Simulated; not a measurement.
# Scatterers in a linear Au chain

Wanted: T(E), conductance and thermopower of the chain with each of a few defects.

Calculated with an electronic-structure code; DFT PBEsol, plane waves, PAW; relaxation of a chain's period, in the first sound run; inputs show where later runs differ.

This is a report of a sequence of runs, with most program output left out.

**1. The starting structure**

The cell holds 1 atom: 1 Au. Cell: a = 7.500 Å, b = 7.500 Å, c = 2.530 Å, α = 90.0°, β = 90.0°, γ = 90.0°. Vacuum lies along a and b. The structure's axis is c.

**2. Relaxing the period**

Band widths follow the bond lengths, so the chain is relaxed first. The atoms and the third cell vector are free; the box across stays fixed as vacuum. Moments are seeded so that a magnetic state can form if it lies lower. A Fermi-Dirac smearing is set since the result may be a metal. The pressure printed is a third of the stress's trace over the whole box, vacuum included; only the stress along the axis is relaxed.

Contents of input.yaml:

```yaml
crystal:
  lattice:
    - [7.5, 0.0, 0.0]
    - [0.0, 7.5, 0.0]
    - [0.0, 0.0, 2.5296]
  atoms:
    - { symbol: Au, position: [0.5, 0.5, 0.0], spin: 0.5 }
magnetization:
  spin_polarized: true
kpoints:
  mp_grid: { grid: [1, 1, 32] }
scf:
  occupations: { method: fermi_dirac, width: 0.05 }
hamiltonian:
  xc: pbesol
relax:
  cell: { fix: [a, b, alpha, beta, gamma] }
  max_steps: 60
```

On the command line:

```console
> dft run input.yaml --threads 4 --pin off --max-ram 8192MiB --backend cpu --events-out ev --progress --plain --runs-dir out
```

Wall time 3 s (4 threads of Arm Neoverse V2, shared host); peak memory 0.39 GiB.

Little changed from the start: no atom moved by 0.005 Å and no cell edge by 0.1 %.

Numbers from this step:

- energy at zero smearing: -13005.1668 eV
- cell length along the wire: 2.530 Å

The cell's length comes to 2.530 Å with no moment.

**3. The wire at its relaxed period**

This step: DFT PBEsol, plane waves, PAW; channels and complex bands of a perfect chain.

At the relaxed period the Bloch states of the perfect chain are found at each energy: those that move forward count the open channels, and those that decay describe how a disturbance dies away inside the wire itself. An energy step of 0.035 eV is under the 0.039 eV that the program asks for its thermal average at 300 K.

input.yaml, the sections that differ from step 2:

```yaml
crystal:
  lattice:
    - [7.5, 0.0, 0.0]
    - [0.0, 7.5, 0.0]
    - [0.0, 0.0, 2.5296]
  atoms:
    - { symbol: Au, position: [0.5, 0.5, 0.0] }
output:
  transmission:
    e_range: [-2, 2]
    de: 0.035
    kmesh: [1, 1]
    reduced_basis: true
    leads: [[0, 0]]
# kpoints, scf, hamiltonian: as in step 2
# magnetization: removed
# relax: removed
```

The job ended after 7.5 s (4 threads; peak memory 0.46 GiB; 25 s of CPU time).

Numbers from this step:

```yaml
energy_at_zero_smearing: -13005.1669 eV
channels_at_the_energy_nearest_the_fermi_level_one_spin: 1
conductance_of_the_lead_as_this_run_defines_it: 1.853 G₀
band_gap: 0 eV
```

Open channels of the lead, one spin against energy, zero at the Fermi level:

energy (eV), open channels of the lead, one spin and a bar from the least value:
```
   -2.000       3.00 ############
   -1.790       3.00 ############
   -1.615       3.00 ############
   -1.405       5.00 ########################
   -1.195       6.00 ##############################
   -0.985       6.00 ##############################
   -0.810       4.00 ##################
   -0.600       4.00 ##################
   -0.390       4.00 ##################
   -0.215       4.00 ##################
   -0.005       1.00 
    0.205       1.00 
    0.415       1.00 
    0.590       1.00 
    0.800       1.00 
    1.010       1.00 
    1.185       1.00 
    1.395       1.00 
    1.605       1.00 
    1.815       1.00
```

The slowest values at each energy, most degenerate partners merged, listed up to 1.5 1/Å. The Im kz of the slowest decaying states by energy, zero at the Fermi level:

```tsv
energy (eV)	decay 1 (Å⁻¹)	decay 2 (Å⁻¹)	decay 3 (Å⁻¹)	decay 4 (Å⁻¹)
-2.0000	0.568	0.621	0.624	1.49
-1.7550	0.424	0.428	0.473	1.46
-1.5100	0.348	1.44	1.46	-
-1.2650	0.125	1.42	1.44	-
-0.9850	1.39	1.41	-	-
-0.7400	0.406	0.407	1.37	1.39
-0.4950	0.575	0.575	1.34	1.37
-0.2500	0.683	0.684	1.32	1.35
-0.0050	0.0180	0.197	0.763	0.763
0.2400	0.165	0.313	0.826	0.826
0.4850	0.225	0.394	0.877	0.877
0.7650	0.270	0.465	0.925	0.925
1.0100	0.298	0.515	0.961	0.961
1.2550	0.319	0.557	0.992	0.992
1.5000	0.334	0.592	1.02	1.02
1.7450	0.343	0.623	1.04	1.04
```

By hand: the program gives 2.5522 × 10^14 S/m² over the cell's cross-section of 56.25 Å² = 5.625 × 10^-19 m², so one cell conducts 1.436 × 10^-4 S. Divided by G0 = 2e²/h = 7.748 × 10^-5 S this is 1.85 G0, a resistance of 6.97 kΩ.

At the computed energy nearest the Fermi level there are 1 channel a spin, and the thermal average gives 1.85 G₀.

**4. Relaxing the junction, 13 atoms, spin collinear, start atoms**

This step: DFT PBEsol, plane waves, PAW; relaxation of a junction in a chain, ends held.

System of this step: linear Au chain, one Au replaced by Fe. The cell holds 13 atoms: 12 Au and 1 Fe. Its edges and angles: a = 7.500 Å, b = 7.500 Å, c = 32.813 Å, α = 90.0°, β = 90.0°, γ = 90.0°. Regions: held atoms, 7 atoms (7 Au); free atoms, 6 atoms (5 Au and 1 Fe). Vacuum lies along a and b. The structure's axis is c.

6 atoms at the defect are free to relax, while 7 stay where the perfect chain has them, so that the ends still repeat as a lead.

Contents of input.yaml:

```yaml
crystal:
  lattice:
    - [7.5, 0.0, 0.0]
    - [0.0, 7.5, 0.0]
    - [0.0, 0.0, 32.8128]
  atoms:
    - { symbol: Au, position: [0.5, 0.5, 0.0] }
    - { symbol: Au, position: [0.5, 0.5, 0.077091867] }
    - { symbol: Au, position: [0.5, 0.5, 0.154183733] }
    - { symbol: Au, position: [0.5, 0.5, 0.2312756] }
    - { symbol: Au, position: [0.5, 0.5, 0.308367466] }
    - { symbol: Au, position: [0.5, 0.5, 0.385459333] }
    - { symbol: Fe, position: [0.5, 0.5, 0.461454067], spin: 3.0 }
    - { symbol: Au, position: [0.5, 0.5, 0.5374488] }
    - { symbol: Au, position: [0.5, 0.5, 0.614540667] }
    - { symbol: Au, position: [0.5, 0.5, 0.691632534] }
    - { symbol: Au, position: [0.5, 0.5, 0.7687244] }
    - { symbol: Au, position: [0.5, 0.5, 0.845816267] }
    - { symbol: Au, position: [0.5, 0.5, 0.922908133] }
magnetization:
  spin_polarized: true
kpoints:
  mp_grid: { grid: [1, 1, 2] }
scf:
  occupations: { method: fermi_dirac, width: 0.05 }
hamiltonian:
  xc: pbesol
relax:
  constraints: [{ sites: [0, 1, 2, 3, 10, 11, 12] }]
  f_tol: 0.03
  max_steps: 40
```

Wall time 85 s (4 threads); peak memory 4 GiB; 5.4 min of CPU time.

Relaxation path:

```tsv
step	energy less that of the first step (eV)	largest force component (eV/Å)
1	0.0000	1.2979
2	-0.1699	0.2506
3	-0.1755	0.0313
4	-0.1756	0.0053
```

The atoms that moved most (Å):

```tsv
atom	dx	dy	dz	length
Au8	0.000	0.000	-0.155	0.155
Au6	0.000	0.000	0.106	0.106
Au9	0.000	0.000	-0.093	0.093
Au10	0.000	0.000	-0.051	0.051
Au5	0.000	0.000	0.044	0.044
Fe7	0.000	0.000	-0.024	0.024
```

Numbers from this step:

```yaml
energy_at_zero_smearing: -160508.4182 eV
total_moment: 4.173 μB
absolute_moment: 4.537 μB
```

Site moment by atom:

```tsv
atom	site moment (μB)
Au1	-0.02
Au2	-0.02
Au3	-0.01
Au4	0.00
Au5	0.05
Au6	0.18
Fe7	3.40
Au8	0.18
Au9	0.05
Au10	0.01
Au11	-0.01
Au12	-0.02
Au13	-0.02
```

The largest force component on a free atom ends at 0.005 eV/Å, under the limit of 0.03. Fe ends nearest to Au at 2.36 Å and Au at 2.36 Å; its sphere holds +3.40 μB.

**5. The open system, 13 atoms, spin collinear, start atoms**

This step: DFT PBEsol, plane waves, PAW; transmission of a junction in a chain.

The cell is now read as a scatterer between two semi-infinite leads, named by two sites one period apart. The scattering states in its self-consistent potential are matched to the leads' states at each energy. One point across is taken, as for a wire in vacuum.

Contents of input.yaml:

```yaml
crystal:
  lattice:
    - [7.5, 0.0, 0.0]
    - [0.0, 7.5, 0.0]
    - [0.0, 0.0, 32.8128]
  atoms:
    - { symbol: Au, position: [0.5, 0.5, 2.0e-10] }
    - { symbol: Au, position: [0.5, 0.5, 0.0770918667] }
    - { symbol: Au, position: [0.5, 0.5, 0.1541837332] }
    - { symbol: Au, position: [0.5, 0.5, 0.2312755997] }
    - { symbol: Au, position: [0.5, 0.5, 0.3097066944] }
    - { symbol: Au, position: [0.5, 0.5, 0.3886967656], spin: 0.18 }
    - { symbol: Fe, position: [0.5, 0.5, 0.4607174882], spin: 3.4 }
    - { symbol: Au, position: [0.5, 0.5, 0.5327300194], spin: 0.18 }
    - { symbol: Au, position: [0.5, 0.5, 0.6117054283] }
    - { symbol: Au, position: [0.5, 0.5, 0.6900790601] }
    - { symbol: Au, position: [0.5, 0.5, 0.7687244002] }
    - { symbol: Au, position: [0.5, 0.5, 0.8458162667] }
    - { symbol: Au, position: [0.5, 0.5, 0.9229081332] }
magnetization:
  spin_polarized: true
kpoints:
  mp_grid: { grid: [1, 1, 4] }
scf:
  occupations: { method: fermi_dirac, width: 0.05 }
hamiltonian:
  xc: pbesol
output:
  transmission:
    e_range: [-2, 2]
    de: 0.035
    kmesh: [1, 1]
    reduced_basis: true
    leads: [[12, 0]]
  dos: { projected: true, e_range: [-4, 3] }
  write_potential: true
  write_density: true
  volumetric_format: npy
  elf: true
```

Elapsed: 7 min, on 4 threads; peak memory 5.4 GiB; 26 min of CPU time.

Numbers from this step:

```
energy at zero smearing                                       : -160508.3888 eV
total moment                                                  : 4.267 μB
absolute moment                                               : 4.575 μB
transmission at the energy nearest the Fermi level, spin up   : 0.8862
transmission at the energy nearest the Fermi level, spin down : 0.8106
channels at the energy nearest the Fermi level, spin up       : 3
channels at the energy nearest the Fermi level, spin down     : 1
step of the lead's Hamiltonian                                : 9.8 meV
conductance of the junction                                   : 0.8570 G₀
```

The transmission by energy, zero at the Fermi level:

```tsv
energy (eV)	spin up	spin down
-2.000	1.55	0.470
-1.790	1.89	0.386
-1.755	1.90	0.368
-1.615	1.31	0.267
-1.405	1.43	0.152
-1.300	0.611	1.07
-1.195	0.444	0.622
-0.985	0.703	0.553
-0.810	0.971	0.774
-0.740	0.990	0.835
-0.600	0.969	0.863
-0.390	0.930	0.848
-0.215	0.931	0.905
-0.005	0.886	0.811
0.205	0.887	0.878
0.415	0.892	0.999
0.590	0.896	0.431
0.800	0.900	0.700
1.010	0.901	0.754
1.185	0.902	0.774
1.395	0.901	0.789
1.605	0.901	0.798
1.815	0.900	0.805
```

Open channels of the lead against energy, zero at the Fermi level:

```tsv
energy (eV)	spin up	spin down
-2.00	3	3
-1.90	3	3
-1.79	3	3
-1.69	3	3
-1.58	3	3
-1.48	5	5
-1.37	5	5
-1.23	5	5
-1.12	6	6
-1.02	6	6
-0.92	4	4
-0.81	4	4
-0.70	4	4
-0.60	4	4
-0.49	4	4
-0.39	4	4
-0.28	4	4
-0.18	4	4
-0.07	3	3
-0.01	3	1
0.07	1	1
0.17	1	1
0.28	1	1
0.38	1	1
0.48	1	1
0.59	1	1
0.69	1	1
0.80	1	1
0.91	1	1
1.01	1	1
1.11	1	1
1.22	1	1
1.36	1	1
1.47	1	1
1.57	1	1
1.68	1	1
1.78	1	1
1.89	1	1
1.99	1	1
```

Projected DOS an atom over height of the atomic layer and energy from the Fermi level. Layers: Au Au Au Au Au Au Fe Au Au Au Au Au Au (hydrogen named only where alone); broadened by a Gaussian of 0.15 eV, since few k-points sample the long cell.

Values in states/eV, 22 rows by 13 columns, each cell a mean:
```
0.3 0.1 0.2 0.3 0.2 0.1 0.2 0.1 0.2 0.3 0.2 0.1 0.3
0.2 0.1 0.1 0.2 0.1 0.1 0.5 0.1 0.1 0.2 0.1 0.1 0.2
0.1 0.2 0.1 0.1 0.2 0.2 2.7 0.2 0.2 0.1 0.1 0.2 0.1
0.2 0.4 0.2 0.3 0.4 0.5 6.2 0.5 0.4 0.3 0.2 0.4 0.2
0.3 0.3 0.2 0.3 0.4 0.5 4.3 0.4 0.4 0.3 0.2 0.4 0.2
1.2 1.1 1.2 0.7 0.6 0.2 2.2 0.2 0.5 0.7 1.1 1.1 1.3
2.7 2.9 3.3 2.5 1.3 0.2 2.3 0.2 1.2 2.4 3.3 2.9 2.8
1.8 2.4 3.3 3.4 2.0 0.3 0.6 0.3 2.0 3.4 3.3 2.6 1.9
3.0 1.9 2.1 3.9 2.8 0.5 0.4 0.5 3.1 4.5 2.3 2.0 3.0
5.1 5.1 5.2 7.2 4.4 0.7 0.4 0.7 4.6 7.8 5.7 5.3 5.0
7.1 8.1 6.7 7.0 8.5 1.3 0.4 1.3 8.5 7.1 7.2 8.0 6.9
6.4 6.1 6.6 4.6 9.2 2.7 0.5 2.7 8.9 4.2 6.3 6.1 6.4
4.1 3.5 3.7 2.1 3.8 3.3 1.1 3.2 3.5 1.6 3.2 3.2 4.1
1.4 1.4 1.3 1.2 1.9 6.2 1.3 6.3 1.8 1.3 1.3 1.3 1.5
0.9 1.4 0.6 1.7 1.3 9.7 1.4 9.8 1.3 2.1 0.8 1.2 1.1
1.6 1.1 1.3 2.0 1.1 3.4 1.7 3.4 1.2 2.2 1.7 1.1 1.3
1.5 1.4 2.1 1.9 1.1 1.4 3.1 1.3 1.2 1.8 2.2 1.7 1.4
1.9 2.5 2.4 1.6 1.1 2.2 2.3 2.2 1.1 1.2 1.9 2.7 2.2
2.2 2.1 1.3 1.2 1.8 4.5 1.7 4.7 1.8 1.0 0.9 1.8 2.2
0.5 0.6 0.3 0.6 1.0 2.3 2.8 2.3 0.9 0.5 0.2 0.5 0.5
0.2 0.2 0.2 0.3 0.2 0.4 1.0 0.3 0.2 0.3 0.2 0.2 0.2
0.5 0.1 0.5 0.5 0.1 0.4 0.2 0.4 0.1 0.5 0.6 0.1 0.4
```
Columns: height of the atomic layer (Å) from 6.6e-9 to 30.3; rows upwards: energy from the Fermi level (eV) from -3.98 to 1.47.

Site moment by atom:

```tsv
atom	site moment (μB)
Au1	-0.02
Au2	-0.02
Au3	-0.01
Au4	0.01
Au5	0.05
Au6	0.18
Fe7	3.40
Au8	0.18
Au9	0.05
Au10	0.01
Au11	-0.01
Au12	-0.02
Au13	-0.02
```

Spin density in the ca plane at fractional y = 0.500, with atoms of Au and Fe within 0.2 Å of it.

Ten even steps from '0' (0.0 e/Å³) to '9' (6.6 e/Å³), each cell a mean:
```
00000000000000000000000000000000000000000000
00000000000000000000000000000000000000000000
00000000000000000000000000000000000000000000
00000000000000000000000000000000000000000000
00000000000000000000000000000000000000000000
00000000000000000000000000000000000000000000
00000000000000000000000000000000000000000000
00000000000000000000000000000000000000000000
00000000000000000000000012200000000000000000
00000000000000000000000029710000000000000000
00000000000000000000000015410000000000000000
00000000000000000000000000000000000000000000
00000000000000000000000000000000000000000000
00000000000000000000000000000000000000000000
00000000000000000000000000000000000000000000
00000000000000000000000000000000000000000000
00000000000000000000000000000000000000000000
00000000000000000000000000000000000000000000
00000000000000000000000000000000000000000000
00000000000000000000000000000000000000000000
```
Columns run along c (16.0 Å, from fractional 0.18 to 0.67 of the cell), rows up along a (7.5 Å). Atoms in or near the plane, at fractional coordinates: Au at (0.23, 0.50), Au at (0.31, 0.50), Au at (0.39, 0.50), Fe at (0.46, 0.50), Au at (0.53, 0.50), Au at (0.61, 0.50).

ELF in the ca plane at fractional y = 0.500, with atoms of Au and Fe within 0.2 Å of it. It is the smooth field of the valence electrons, not physical close to the nuclei.

Values, 11 rows by 16 columns, each cell a mean:
```
0.00 0.01 0.01 0.00 0.01 0.00 0.01 0.01 0.01 0.00 0.01 0.02 0.01 0.01 0.01 0.00
0.02 0.04 0.04 0.02 0.05 0.02 0.04 0.07 0.04 0.03 0.04 0.07 0.03 0.03 0.05 0.02
0.08 0.14 0.13 0.09 0.17 0.08 0.14 0.21 0.15 0.14 0.16 0.21 0.11 0.11 0.17 0.08
0.19 0.29 0.27 0.21 0.32 0.20 0.28 0.35 0.26 0.21 0.29 0.35 0.23 0.23 0.32 0.19
0.28 0.48 0.42 0.31 0.54 0.30 0.44 0.48 0.28 0.45 0.30 0.52 0.36 0.36 0.53 0.27
0.32 0.59 0.51 0.35 0.66 0.33 0.53 0.57 0.33 0.69 0.31 0.64 0.43 0.41 0.65 0.30
0.26 0.42 0.38 0.28 0.47 0.27 0.38 0.43 0.27 0.33 0.30 0.46 0.32 0.32 0.46 0.25
0.16 0.25 0.23 0.18 0.28 0.17 0.24 0.32 0.24 0.20 0.27 0.32 0.20 0.20 0.27 0.16
0.05 0.10 0.09 0.07 0.13 0.06 0.11 0.16 0.11 0.10 0.12 0.17 0.08 0.07 0.12 0.06
0.01 0.03 0.02 0.02 0.03 0.01 0.03 0.05 0.02 0.02 0.03 0.05 0.02 0.02 0.03 0.01
0.00 0.01 0.01 0.00 0.01 0.00 0.01 0.01 0.00 0.00 0.00 0.01 0.00 0.00 0.01 0.00
```
Columns run along c (16.0 Å, from fractional 0.18 to 0.67 of the cell), rows up along a (7.5 Å). Atoms in or near the plane, at fractional coordinates: Au at (0.23, 0.50), Au at (0.31, 0.50), Au at (0.39, 0.50), Fe at (0.46, 0.50), Au at (0.53, 0.50), Au at (0.61, 0.50).

Valence density in the ca plane at fractional y = 0.500, with atoms of Au and Fe within 0.2 Å of it. It is the smooth field of the valence electrons, not physical close to the nuclei.

Values in e/Å³, 11 rows by 16 columns, each cell a mean:
```
 0  0  0  0  0  0  0  0  0  0  0  0  0  0  0  0
 0  0  0  0  0  0  0  0  0  0  0  0  0  0  0  0
 0  0  0  0  0  0  0  0  0  0  0  0  0  0  0  0
 0  0  0  0  0  0  0  0  0  0  0  0  0  0  0  0
 1  4  3  1  5  1  3  3  1  5  1  5  2  2  5  1
 1  8  6  2 10  2  6  7  2 17  1  9  4  3 10  1
 0  2  1  1  3  0  2  2  0  2  0  2  1  1  3  0
 0  0  0  0  0  0  0  0  0  0  0  0  0  0  0  0
 0  0  0  0  0  0  0  0  0  0  0  0  0  0  0  0
 0  0  0  0  0  0  0  0  0  0  0  0  0  0  0  0
 0  0  0  0  0  0  0  0  0  0  0  0  0  0  0  0
```
Columns run along c (16.0 Å, from fractional 0.18 to 0.67 of the cell), rows up along a (7.5 Å). Atoms in or near the plane, at fractional coordinates: Au at (0.23, 0.50), Au at (0.31, 0.50), Au at (0.39, 0.50), Fe at (0.46, 0.50), Au at (0.53, 0.50), Au at (0.61, 0.50).

By hand: the program gives 1.1805 × 10^14 S/m² over the cell's cross-section of 56.25 Å² = 5.625 × 10^-19 m², so one cell conducts 6.640 × 10^-5 S. Divided by G0 = 2e²/h = 7.748 × 10^-5 S this is 0.857 G0, a resistance of 15.1 kΩ.

The conductance is 0.857 G₀, with 3 spin-up and 1 spin-down channels open in the lead. The lead's Hamiltonian steps by 9.8 meV, which the program lets pass, though it counts in the error estimate.

(Part 1 of 3 ends here.)

[Logs are printed without paths, hosts, clocks, repeated set-up lines and the standing remarks that a program may print on its own settings, such as how far it seeks lower states.]

[Hosts, paths, dates, database ids (printed as entryN), source tags and the programs' standing remarks are cut or masked in the printed files.]
